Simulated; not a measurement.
Computed results, one entry a study.

```cif
data_cu7pb
_symmetry_space_group_name_H-M 'P 1'
_symmetry_Int_Tables_number 1
_cell_length_a 5.1053
_cell_length_b 2.5527
_cell_length_c 23.7767
_cell_angle_alpha 90.000
_cell_angle_beta 90.000
_cell_angle_gamma 60.000
_cell_volume 268.35
loop_
_atom_site_label
_atom_site_type_symbol
_atom_site_fract_x
_atom_site_fract_y
_atom_site_fract_z
_atom_site_occupancy
Cu1 Cu 0.00000 0.00000 0.35749 1
Cu2 Cu 0.50000 0.00000 0.35749 1
Cu3 Cu 0.16667 0.33333 0.44515 1
Cu4 Cu 0.66667 0.33333 0.44515 1
Cu5 Cu 0.33948 0.66052 0.53493 1
Cu6 Cu 0.83406 0.66594 0.53149 1
Cu7 Cu 0.98307 0.01693 0.61680 1
Pb8 Pb 0.48407 0.01593 0.67333 1
_calc_subject 'Simulated STM of Cu(111)-(2x1)-Pb surface alloy'
_calc_method 'plane-wave DFT, PBE, built-in PAW; Tersoff-Hamann images (and 1 further level or step)'
_calc_program 'unnamed code'
_calc_settings_of_one_run 'cutoff 420 eV, 12×30×1 k-mesh, Fermi-Dirac occupations, smearing width 0.05 eV, surface Cu(111)-(2x1)-Pb surface alloy, biases (-0.05, -0.4, -1.2, 0.05, 0.4, 1.2) V, heights (3, 4.5) Å, PAW set soft 2'
_calc_cost '4 runs, 4 min in all on 4 threads of Intel Xeon at 2.60GHz (Ice Lake), shared host (the runs of this entry)'
_calc_notes 'The program’s warnings: published levels not confirmed, symmetry narrowed by mesh and xc potential rough in thin density. Windows of 0.1 eV or less hold few states of the mesh, so their images are sensitive to sampling. The in-plane cell was held at the value typed in, not relaxed. Spin-orbit coupling is left out, which matters for the bands of elements this heavy.'
_calc_work_function '3.67 eV'
_calc_filled_states_sample_bias_minus_0p05_v_setpoint_the_mean_density_at_3_a 'corrugation 0.71 Å, highest over Pb'
_calc_filled_states_sample_bias_minus_0p05_v_setpoint_the_mean_density_at_4p5_a 'corrugation 0.25 Å, highest over Pb'
_calc_filled_states_sample_bias_minus_0p4_v_setpoint_the_mean_density_at_3_a 'corrugation 0.72 Å, highest over Pb'
_calc_filled_states_sample_bias_minus_0p4_v_setpoint_the_mean_density_at_4p5_a 'corrugation 0.29 Å, highest over Pb'
_calc_filled_states_sample_bias_minus_1p2_v_setpoint_the_mean_density_at_3_a 'corrugation 0.71 Å, highest over Pb'
_calc_filled_states_sample_bias_minus_1p2_v_setpoint_the_mean_density_at_4p5_a 'corrugation 0.30 Å, highest over Pb'
_calc_empty_states_sample_bias_plus_0p05_v_setpoint_the_mean_density_at_3_a 'corrugation 0.99 Å, highest over Pb'
_calc_empty_states_sample_bias_plus_0p05_v_setpoint_the_mean_density_at_4p5_a 'corrugation 0.43 Å, highest over Pb'
_calc_empty_states_sample_bias_plus_0p4_v_setpoint_the_mean_density_at_3_a 'corrugation 0.69 Å, highest over Pb'
_calc_empty_states_sample_bias_plus_0p4_v_setpoint_the_mean_density_at_4p5_a 'corrugation 0.24 Å, highest over Pb'
_calc_empty_states_sample_bias_plus_1p2_v_setpoint_the_mean_density_at_3_a 'corrugation 0.71 Å, highest over Pb'
_calc_empty_states_sample_bias_plus_1p2_v_setpoint_the_mean_density_at_4p5_a 'corrugation 0.25 Å, highest over Pb'
```

```cif
data_cu12p
_symmetry_space_group_name_H-M 'P 1'
_symmetry_Int_Tables_number 1
_cell_length_a 4.4213
_cell_length_b 4.4213
_cell_length_c 25.1940
_cell_angle_alpha 90.000
_cell_angle_beta 90.000
_cell_angle_gamma 60.000
_cell_volume 426.51
loop_
_atom_site_label
_atom_site_type_symbol
_atom_site_fract_x
_atom_site_fract_y
_atom_site_fract_z
_atom_site_occupancy
Cu1 Cu 0.00000 0.00000 0.33738 1
Cu2 Cu 0.33333 0.33333 0.33738 1
Cu3 Cu 0.66667 0.66667 0.33738 1
Cu4 Cu 0.00000 0.66667 0.42011 1
Cu5 Cu 0.33333 0.00000 0.42011 1
Cu6 Cu 0.66667 0.33333 0.42011 1
Cu7 Cu 0.00251 0.33082 0.49852 1
Cu8 Cu 0.33333 0.66918 0.49852 1
Cu9 Cu 0.66415 0.00000 0.49852 1
Cu10 Cu 0.97753 0.00000 0.57809 1
Cu11 Cu 0.33333 0.35581 0.57809 1
Cu12 Cu 0.68914 0.64419 0.57809 1
P13 P 0.33333 0.00000 0.63741 1
_calc_subject 'Simulated STM of Cu(111)-(√3×√3)R30°-P, fcc site'
_calc_method 'plane-wave DFT, LDA, built-in PAW; Tersoff-Hamann images (and 1 further level or step)'
_calc_program 'unnamed code'
_calc_settings_of_one_run 'cutoff 420 eV, 18×18×1 k-mesh, Fermi-Dirac occupations, smearing width 0.05 eV, surface Cu(111)-(√3×√3)R30°-P, fcc site, biases (-0.1, -0.5, -1, 0.1, 0.5, 1) V, heights (3, 5) Å, PAW set soft 2'
_calc_cost '4 runs, 2.6 min in all on 4 threads of Intel Xeon at 2.60GHz (Ice Lake), shared host (the runs of this entry)'
_calc_notes 'The program’s warnings: xc potential rough in thin density. Windows of 0.1 eV or less hold few states of the mesh, so their images are sensitive to sampling. The in-plane cell was held at the value typed in, not relaxed.'
_calc_work_function '5.55 eV'
_calc_filled_states_sample_bias_minus_0p1_v_setpoint_the_mean_density_at_3_a 'corrugation 0.69 Å, highest over P'
_calc_filled_states_sample_bias_minus_0p1_v_setpoint_the_mean_density_at_5_a 'corrugation 0.18 Å, highest over P'
_calc_filled_states_sample_bias_minus_0p5_v_setpoint_the_mean_density_at_3_a 'corrugation 0.65 Å, highest over P'
_calc_filled_states_sample_bias_minus_0p5_v_setpoint_the_mean_density_at_5_a 'corrugation 0.20 Å, highest over P'
_calc_filled_states_sample_bias_minus_1_v_setpoint_the_mean_density_at_3_a 'corrugation 0.68 Å, highest over P'
_calc_filled_states_sample_bias_minus_1_v_setpoint_the_mean_density_at_5_a 'corrugation 0.22 Å, highest over P'
_calc_empty_states_sample_bias_plus_0p1_v_setpoint_the_mean_density_at_3_a 'corrugation 0.58 Å, highest over P'
_calc_empty_states_sample_bias_plus_0p1_v_setpoint_the_mean_density_at_5_a 'corrugation 0.12 Å, highest over P'
_calc_empty_states_sample_bias_plus_0p5_v_setpoint_the_mean_density_at_3_a 'corrugation 0.71 Å, highest over P'
_calc_empty_states_sample_bias_plus_0p5_v_setpoint_the_mean_density_at_5_a 'corrugation 0.22 Å, highest over P'
_calc_empty_states_sample_bias_plus_1_v_setpoint_the_mean_density_at_3_a 'corrugation 0.72 Å, highest over P'
_calc_empty_states_sample_bias_plus_1_v_setpoint_the_mean_density_at_5_a 'corrugation 0.24 Å, highest over P'
```

[Logs are printed without paths, hosts, clocks, repeated set-up lines and the standing remarks that a program may print on its own settings, such as how far it seeks lower states.]

[Hosts, paths, dates, database ids (printed as entryN), source tags and the programs' standing remarks are cut or masked in the printed files.]
